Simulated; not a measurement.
# GeF2 (model cell, started as rutile), mode at Γ of 192.4i cm⁻¹, pattern of space group no. 113: energy from the parent against largest atomic shift, fitted and tested on a withheld row

System: GeF2 (model cell, started as rutile), mode at Γ of 192.4i cm⁻¹, pattern of space group no. 113, 2 Ge and 4 F in the cell. Cell as run: a = 5.239, b = 5.239, c = 3.549 Å, angles 90.0, 90.0, 90.0°, 6 atoms. From the study “GeF2 (model cell, started as rutile): a soft mode frozen in”.

Method: DFT PBE, scalar-relativistic, plane waves, PAW. Settings shared by all rows: cutoff 420 eV. Each path keeps the symmetry of its pattern, so a lower phase may lie along a pattern not tried. The starting cell was built on a prototype and not taken from a measurement, so the phase need not exist.

Results; the value marked ? is withheld:

| largest atomic shift (Å) | energy from the parent (meV/atom) |
| --- | --- |
| 0 | 0.0 |
| 0.04 | -2.0 |
| 0.08 | -7.8 |
| 0.14 | ? |
| 0.22 | -45.4 |
| 0.32 | -63.0 |
| 0.45 | -17.3 |
| 0.6 | 221.8 |

**Question.** What energy from the parent should the row at largest atomic shift = 0.14 Å hold? Fit a suitable law to the other rows.

**Law.** Measured from the parent, where it is zero, the energy is expanded in even powers of the amplitude, as for a mode whose two signs are alike. In symbols, E = c2 u² + c4 u⁴ + c6 u⁶, with energy from the parent in meV/atom.

**Fit.** Least squares on 6 rows gives c2 = -1232.35, c4 = 6348.4 and c6 = -3371.8.

| largest atomic shift (Å) | computed | fit | computed − fit |
| --- | --- | --- | --- |
| 0.04 | -2.0 | -1.96 | -0.04 |
| 0.08 | -7.8 | -7.63 | -0.17 |
| 0.22 | -45.4 | -45.16 | -0.24 |
| 0.32 | -63.0 | -63.25 | 0.25 |
| 0.45 | -17.3 | -17.23 | -0.07 |
| 0.6 | 221.8 | 221.79 | 0.01 |

The quadratic term is negative, so the parent is unstable along this mode; the fit's minimum lies at u = 0.326 Å, 63.3 meV/atom down.

**Prediction.** At largest atomic shift = 0.14 Å the law predicts -21.74 meV/atom. The computed value is -22.0 meV/atom, 0.26 below the prediction. The row lies between fitted rows, so this is an interpolation. The miss is 1.6 times the rms residual of the fit, 0.16.

Measured cost of this study's runs, whether or not they are used above (PBE, GeF2, cutoff 420 eV), all on 8 threads of Arm Neoverse V2, shared host:

| run | atoms | k-mesh | q-mesh | runs | wall time |
| --- | --- | --- | --- | --- | --- |
| SCF | 6 | 4×4×6 | – | 2 | 0.63 to 1.1 s each |
| cell relaxation | 6 | 4×4×6 | – | 1 | 7.4 s |
| cell relaxation | 6 | 4×4×8 | – | 2 | 1.7 to 16 s each |
| DFPT phonons and Raman tensors | 6 | 4×4×8 | – | 1 | 3.6 min |
| DFPT phonons | 6 | 4×4×8 | 2×2×4 | 1 | 1.9 min |
| SCF | 12 | 4×4×4 | – | 22 | 1.9 to 5 s each |
| cell relaxation | 12 | 4×4×4 | – | 3 | 4.6 to 5 min each |
| SCF | 6 | 4×4×8 | – | 8 | 0.77 to 1.2 s each |

[Hosts, paths, dates, database ids (printed as entryN), source tags and the programs' standing remarks are cut or masked in the printed files.]
